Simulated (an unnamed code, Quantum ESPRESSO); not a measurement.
# 1T-SbSeI, 1 layer: simulated STM images, part 3 of 4

Aim: filled- and empty-state images of 1T-SbSeI, 1 layer in the Tersoff-Hamann picture.

Quantum ESPRESSO 7.5; plane-wave DFT, PBE, GBRV ultrasoft pseudopotentials; geometry and cross-check by the unnamed code with PAW datasets.

So far. Step 2 (Geometry from the unnamed code): The relaxation lowers the energy by 152 meV an atom. Step 4 (Electrostatic potential): A straight line through the vacuum has a slope of 3 meV/Å; the tail of the density may enter that fit.

## (6) Image for the window -1 to 0 eV

Level of this step: Tersoff-Hamann image from the integrated local DOS; plane-wave DFT, PBE, GBRV ultrasoft pseudopotentials (Quantum ESPRESSO).

plot_num = 10 sums |ψ|² between emin and emax. In the Tersoff-Hamann picture the current is taken as proportional to this sum, best at low bias; filled states show at negative sample bias.

Contents of ildos0.in:

```
&inputpp
  prefix = 'nscf'
  outdir = './out'
  filplot = 'ildos0.dat'
  plot_num = 10
  emin = -2.2257
  emax = -1.2257
/
```

The run is started by

```console
OMP_NUM_THREADS=1 mpirun -n 2 pp.x -in ildos0.in > ildos0.out
```

The program printed:

```text
[banner, memory and clock lines left out]
Program POST-PROC v.7.5 starts

          URL

     ./out/nscf.save/

     IMPORTANT: XC functional enforced from input :
     Exchange-correlation= PBE
                           (   1   4   3   4   0   0   0)
     Any further DFT definition will be discarded
     Please, verify this is what you really want

     Check: negative core charge=   -0.000002

     negative rho (up, down):  3.136E-04 0.000E+00

     Calling punch_plot, plot_num =  10
     Writing data to file  ildos0.dat
     Message from routine chdens:
     namelist plot not found or invalid, exiting
```

Read from the output:

- corrugation, -1 to 0 eV, current set at 2.5 Å: 1.206 Å
- corrugation, -1 to 0 eV, current set at 3.5 Å: 0.5964 Å
- decay constant κ of the states from -1 to 0 eV (the density falls as exp(−2κz)): 1.252 Å⁻¹

Window -1 to 0 eV. Planar mean of the window's density against height over the top atom:

```tsv
height over the top atom (Å)	planar mean of the window's density (e/Å³)
1.50	0.00180
1.70	0.00109
1.90	6.5e-4
2.10	3.9e-4
2.30	2.4e-4
2.50	1.4e-4
2.70	8.6e-5
2.90	5.2e-5
3.10	3.1e-5
3.30	1.9e-5
3.50	1.2e-5
3.70	7.0e-6
3.90	4.3e-6
4.10	2.6e-6
4.30	1.6e-6
4.50	9.6e-7
4.70	6.0e-7
4.90	3.8e-7
```

Density over a1 and a2. Window -1 to 0 eV about the Fermi level; constant height, 2.5 Å over the top atom.

Ten even steps from '_' (0.46 × 1e-4 e/Å³) to '@' (4.06 × 1e-4 e/Å³), each cell a mean:
```
____________......::::::------============------::::......______________
__________....::::------====++++++++++++======----::::....______________
______......::----====++++************++++++==----::::....______________
__......::::--====++****##############****++==----::::....______________
......::----==++****##%%%%%%%%%%%%%%##****++==----::::....______________
..::::--====++**##%%%%@@@@@@@@@@%%%%##****++==--::::....______________..
::::--====++**##%%%%@@@@@@@@@@@@%%%%##**++==----::......____________....
::----==++**##%%%%@@@@@@@@@@@@%%%%##**++====--::::....____________......
::--==++****##%%%%@@@@@@@@@@%%%%##**++====--::::....______________....::
----==++****##%%%%%%%%%%%%%%##****++==----::::....______________....::::
----==++****######%%######****++====----::......________________....::::
----==++++**************++++====----::::....____________________....::::
----======++++++++++++======----::::......______________________....::::
::------============------::::::......__________________________......::
::::::::----------::::::::........______________________________........
....::::::::::::::..........______________________________________......
......................______________________________________________....
________________________________________________________________________
________________________________________________________________________
____________________________..........................__________________
______________________..........::::::::::::::..........________________
__________________......::::::::::--------::::::::........______________
```
Columns: a1 from 0 to 0.972; rows upwards: a2 from 0 to 0.972.

Tip height over the top atom over a1 and a2. Window -1 to 0 eV about the Fermi level; constant current, set by the mean density at 2.5 Å.

Ten even steps from '0' (1.66 Å) to '9' (2.86 Å), each cell a mean:
```
112234456667777888887777766554432111
223445566777888888888877766554432211
234556677888889999888887776654432222
445667788889999999998887776554332223
456677888999999999998887766554332334
567778899999999999998887766544333345
677888999999999999998877665443333455
677889999999999999988877655433334456
778889999999999999888776554333334566
778889999999999988877665543323345566
778889999999998888776654432223345567
778888899998888877665543221123345667
778888888888887766654432111123445566
777778888877776665443211000123345566
667777777776665544322100000123345556
666666666665554433221100001123344555
555555555544433322222111122223334445
444444444433333333333333333333333344
333333333333333344444444443333333333
222222223333444555555555554443332222
111112233445556666666666655544332211
111123344556666777777776665544332211
```
Columns: a1 from 0 to 0.972; rows upwards: a2 from 0 to 0.972.

Density over a1 and a2. Window -1 to 0 eV about the Fermi level; constant height, 3.5 Å over the top atom.

Ten even steps from '_' (0.65 × 1e-5 e/Å³) to '@' (2.31 × 1e-5 e/Å³), each cell a mean:
```
________..__......::--------================--------::......____________
________....::::----====++++++++++++++++++++====----::::......__________
____......::----======++****************++++====----::::....____________
....::::::--====++++**######%%##%%######**++======--::::....__..______..
....::----====++****##%%%%%%%%%%%%##%%##****====----::........________..
::::----==++++**##%%%%@@@@@@@@@@%%%%####**++====----::........____......
::----==++++**##%%@@@@@@@@@@@@@@%%####**++++==----::........____........
----==++++**####%%@@@@@@@@@@@@@@%%####++++==------........____........::
--====++**####%%@@@@@@@@@@@@%%%%##****++==----::::......____........::--
--====****##%%%%%%%%%%%%%%%%##****++====----::........______........::--
======++**######%%%%%%######****++====--::::::......______........::::--
======++++****************++======------......____________........::----
--====++++++++++++++++++++====----::::......______________........::::--
------================--------::::::......________________........::::--
--------------------------::::........____________________..........::::
::::::::::--::::::::::..............______________________..............
....::........::..............______________________________............
..__....................__________....__..__....__..____________........
________..__....______..__................................____________..
____________________..............::::......::................__________
__________________..........::::::::::--::::::::::............__________
______________......::::::------------------------::::........__________
```
Columns: a1 from 0 to 0.972; rows upwards: a2 from 0 to 0.972.

Tip height over the top atom over a1 and a2. Window -1 to 0 eV about the Fermi level; constant current, set by the mean density at 3.5 Å.

Ten even steps from '0' (3.22 Å) to '9' (3.76 Å), each cell a mean:
```
000112334455666667666665554332210000
001223345566777777777766554432210000
112345556677788887877776655432211001
223445677788888988887767654433111111
334556678888999899888766654332211122
445667778999999998887776554332122123
555677889899999999887765543322122233
556778899999999898877665533222122334
567778899999999987776654432122123345
666788899899988887665553322121233355
676778888988888777654433212221233445
667777878888777765554322111111223455
666777777777766655433221111111233455
556666676666655443321110000111223445
555556665555544332211110001111233344
444545454444333221210110111121223333
333343333333221221211111111122222233
222222222212222221211121111122122122
111111111222221222223222322122122111
000001111212233333334433333222111111
000001112233344445454554433322211100
000001123344555555665555544333110000
```
Columns: a1 from 0 to 0.972; rows upwards: a2 from 0 to 0.972.

Density of the states in the window in the ca plane at fractional y = 0.000, with atoms of Sb within 0.2 Å of it.

Ten steps, logarithmic in the rise over the least value, from '0' (0.00 × 1e-2 Å⁻³) to '9' (6.47 × 1e-2 Å⁻³), each cell a mean:
```
00000000000000001114777554211000000000000000
00000000000000012222576543332100000000000000
00000000000000124443234334543210000000000000
00000000000000235665322356664310000000000000
00000000000000235665423456765310000000000000
00000000000000134554322345654310000000000000
00000000000000123432355433443210000000000000
00000000000000011213676553221100000000000000
00000000000000000014769844211000000000000000
```
Columns run along c (19.0 Å), rows up along a (4.2 Å). Atoms in or near the plane, at fractional coordinates: Sb at (0.52, 0.00).

Shared out to the nearest atoms, the density of the states in the window (by size) has 52 % on Se; its largest share on one atom is 52 % (Se3), and it takes 2 of the 3 atoms to pass 80 %.

## (7) States from 0 to 1 eV

Contents of ildos1.in:

```
&inputpp
  prefix = 'nscf'
  outdir = './out'
  filplot = 'ildos1.dat'
  plot_num = 10
  emin = -1.2257
  emax = -0.2257
/
```

The run is started by

```console
OMP_NUM_THREADS=1 mpirun -n 2 pp.x -in ildos1.in > ildos1.out
```

Numbers from this step:

* corrugation, 0 to 1 eV, current set at 2.5 Å: 0.1561 Å
* corrugation, 0 to 1 eV, current set at 3.5 Å: 0.05237 Å
* decay constant κ of the states from 0 to 1 eV (the density falls as exp(−2κz)): 0.9621 Å⁻¹

Window 0 to 1 eV. The planar mean of the window's density by height over the top atom:

```tsv
height over the top atom (Å)	planar mean of the window's density (e/Å³)
1.50	2.3e-4
1.70	1.7e-4
1.90	1.2e-4
2.10	8.7e-5
2.30	6.1e-5
2.50	4.3e-5
2.70	3.0e-5
2.90	2.1e-5
3.10	1.4e-5
3.30	9.6e-6
3.50	6.5e-6
3.70	4.4e-6
3.90	2.9e-6
4.10	2.0e-6
4.30	1.3e-6
4.50	8.8e-7
4.70	5.9e-7
4.90	4.0e-7
```

Density over a1 and a2. Window 0 to 1 eV about the Fermi level; constant height, 2.5 Å over the top atom.

Values in units of 1e-5 e/Å³, 12 rows by 16 columns, each cell a mean:
```
5.0 4.9 4.8 4.6 4.3 4.2 4.1 4.0 4.0 4.1 4.2 4.4 4.7 4.8 5.0 5.0
4.8 4.7 4.5 4.3 4.1 4.0 3.9 3.9 4.0 4.1 4.3 4.4 4.7 4.8 4.9 4.9
4.6 4.4 4.2 4.0 3.9 3.9 3.9 3.9 3.9 4.1 4.3 4.4 4.6 4.7 4.7 4.7
4.3 4.2 4.0 3.9 3.9 3.9 3.9 3.9 4.0 4.1 4.2 4.4 4.5 4.5 4.5 4.5
4.1 4.0 3.9 3.9 3.9 3.9 3.9 3.9 4.0 4.1 4.2 4.3 4.3 4.4 4.3 4.2
4.0 4.0 3.9 3.9 3.9 3.9 3.9 4.0 4.1 4.1 4.2 4.2 4.2 4.2 4.2 4.1
4.1 4.0 4.0 4.0 4.0 4.0 4.1 4.1 4.1 4.1 4.1 4.1 4.1 4.1 4.1 4.1
4.2 4.2 4.2 4.2 4.2 4.2 4.2 4.2 4.2 4.1 4.1 4.1 4.1 4.2 4.2 4.2
4.5 4.5 4.5 4.5 4.5 4.4 4.3 4.2 4.2 4.1 4.1 4.1 4.2 4.2 4.3 4.4
4.7 4.8 4.8 4.7 4.6 4.5 4.3 4.2 4.2 4.1 4.1 4.2 4.3 4.4 4.5 4.7
4.9 5.0 4.9 4.8 4.6 4.5 4.3 4.2 4.2 4.1 4.2 4.3 4.4 4.6 4.8 4.9
5.1 5.0 4.9 4.7 4.5 4.4 4.2 4.1 4.1 4.1 4.2 4.4 4.6 4.7 4.9 5.0
```
Columns: a1 from 0 to 0.972; rows upwards: a2 from 0 to 0.972.

Tip height over the top atom over a1 and a2. Window 0 to 1 eV about the Fermi level; constant current, set by the mean density at 2.5 Å.

Ten even steps from '0' (2.43 Å) to '9' (2.58 Å), each cell a mean:
```
999988776554332221122233456678899999
999887765443221111112234456678899999
888776554322111101112234456778889999
877665433211100000111234456677888888
766554321110000000111234456677788877
655432211000000000111234456667777776
543322110000000000112233455666666655
433211100000000000112233445555555554
322111000000000001112233444445444443
221110000000000011122333444444444333
211111110000111111222333333333333322
222111111111111222223333333333333322
322222222222222233333333333333333333
333333333333333333333333333333333333
444555455544444443333323332333334444
556666666655554443333223323333444555
777777777666554444333333333344455666
788888877766655443333333333445566777
889988887776654443333333344455667788
999999887766554433333333444566778889
999999887766544333222333445667788999
999998877665443322222333455677889999
```
Columns: a1 from 0 to 0.972; rows upwards: a2 from 0 to 0.972.

Density over a1 and a2. Window 0 to 1 eV about the Fermi level; constant height, 3.5 Å over the top atom.

Ten even steps from '_' (6.21 × 1e-6 e/Å³) to '@' (6.82 × 1e-6 e/Å³), each cell a mean:
```
@@%%%%%%%%%%%%##==++++==++==++==::--::--++++====++++++++%%%%%%##%%%%%%@@
##%%%%%%####++++****++==**--::::----::::--**==++****++++**%%@@%%####@@@@
**##@@##++%%++**++++--..::::--____::--....::==++**++##**++@@%%##**%%@@##
%%##%%++==**++==::..::--__::::..::..::--..::::==**++++++%%%%%%%%######%%
##++++****++::--..__--::::--__----..--....==::++****++++##**##%%##%%##**
##++++****--::::::::..::::....::::..--::..::==****++****==##%%****%%++==
++++==++--..::..::--..--==++::..--..::--..======++====++****++++####====
====++==..--::__--..::++==--..--::..::..--++======--==**++----++**==----
==++--::....::..::::..::::::__....::::::++++==--==..--**--::==++::::--==
====..==____--..----..::::::--__..--::--======::--::::----::::::::::--==
==--..--..--....--::--::__--::::::--==--....++----==::::--==----==::..::
====--::....--::____--::::::::==----..--__..==::::..--....--::--__..--::
++++==++--::::----::::::++==++++==::......::::..__::--__....--::....::==
======++**==------++++--++----==::--==----........::......::----==::--==
++++++##************++++++----::::--==::__..--..__::::____----::::------
**==++++==%%++++++++**======--::::----::::::::....----::::--::--::--====
##**%%++++**####****==******++------::::____....__..::::--::==******====
####@@%%%%@@%%##****%%**==------::--==--::..::::--==::--::::--++##%%****
%%##%%%%%%%%@@##%%##****====**--::------::::==----::::**====++****%%##%%
**%%%%##**%%##%%%%##%%##**++::::::----..__..++::--..--****%%####%%##%%##
@@%%@@%%@@%%######**++====--------::..==..--==::==--====++**##%%##%%@@@@
%%@@@@%%**##%%####****==++----++==--------++==--++==******##%%%%**##@@@@
```
Columns: a1 from 0 to 0.972; rows upwards: a2 from 0 to 0.972.

Tip height over the top atom over a1 and a2. Window 0 to 1 eV about the Fermi level; constant current, set by the mean density at 3.5 Å.

Ten even steps from '0' (3.479 Å) to '9' (3.527 Å), each cell a mean:
```
989788874544534422235534454588878989
778987556653532233213545664569977788
779758565531222002311245657659876897
778446532123122121231224654587788878
755655231132221231311324654576777876
745652222212221221321246555646766754
553531222313442231231344544466556643
444413213124431321313534434653346433
453111212212221112224543312532451234
431400313312223013133441322322222234
431313213232132122431152342234324211
443111220032212433130142212112230131
454531233222544542211221023012221124
343554333553533323433110121112234234
545656566644533223321120022013322233
645548455554433223323220133123232333
758556766645655323121011012232456644
779889776676433223422122242322346766
878878877765445323332242322643566878
689768888776652123310152313667778887
989889877654433332131242324456777988
899767877664433543333543445666786799
```
Columns: a1 from 0 to 0.972; rows upwards: a2 from 0 to 0.972.

## (8) States from -0.3 to 0 eV

Contents of ildos2.in:

```
&inputpp
  prefix = 'nscf'
  outdir = './out'
  filplot = 'ildos2.dat'
  plot_num = 10
  emin = -1.5257
  emax = -1.2257
/
```

The run is started by

```console
OMP_NUM_THREADS=1 mpirun -n 2 pp.x -in ildos2.in > ildos2.out
```

Window -0.3 to 0 eV. The planar mean of the window's density stays at 0 e/Å³ for height over the top atom from 1.5 to 4.9 Å.

The density is 0 e/Å³ all over the map of a1 and a2.

(Continued in part 4 of 4.)

[Logs are printed without paths, hosts, clocks, repeated set-up lines and the standing remarks that a program may print on its own settings, such as how far it seeks lower states.]

[Hosts, paths, dates, database ids (printed as entryN), source tags and the programs' standing remarks are cut or masked in the printed files.]

[Maps of the electrostatic potential energy from the unnamed code leave out the sawtooth potential of an applied field or a dipole correction, so their vacuum need not be flat; planar profiles and work functions include it.]
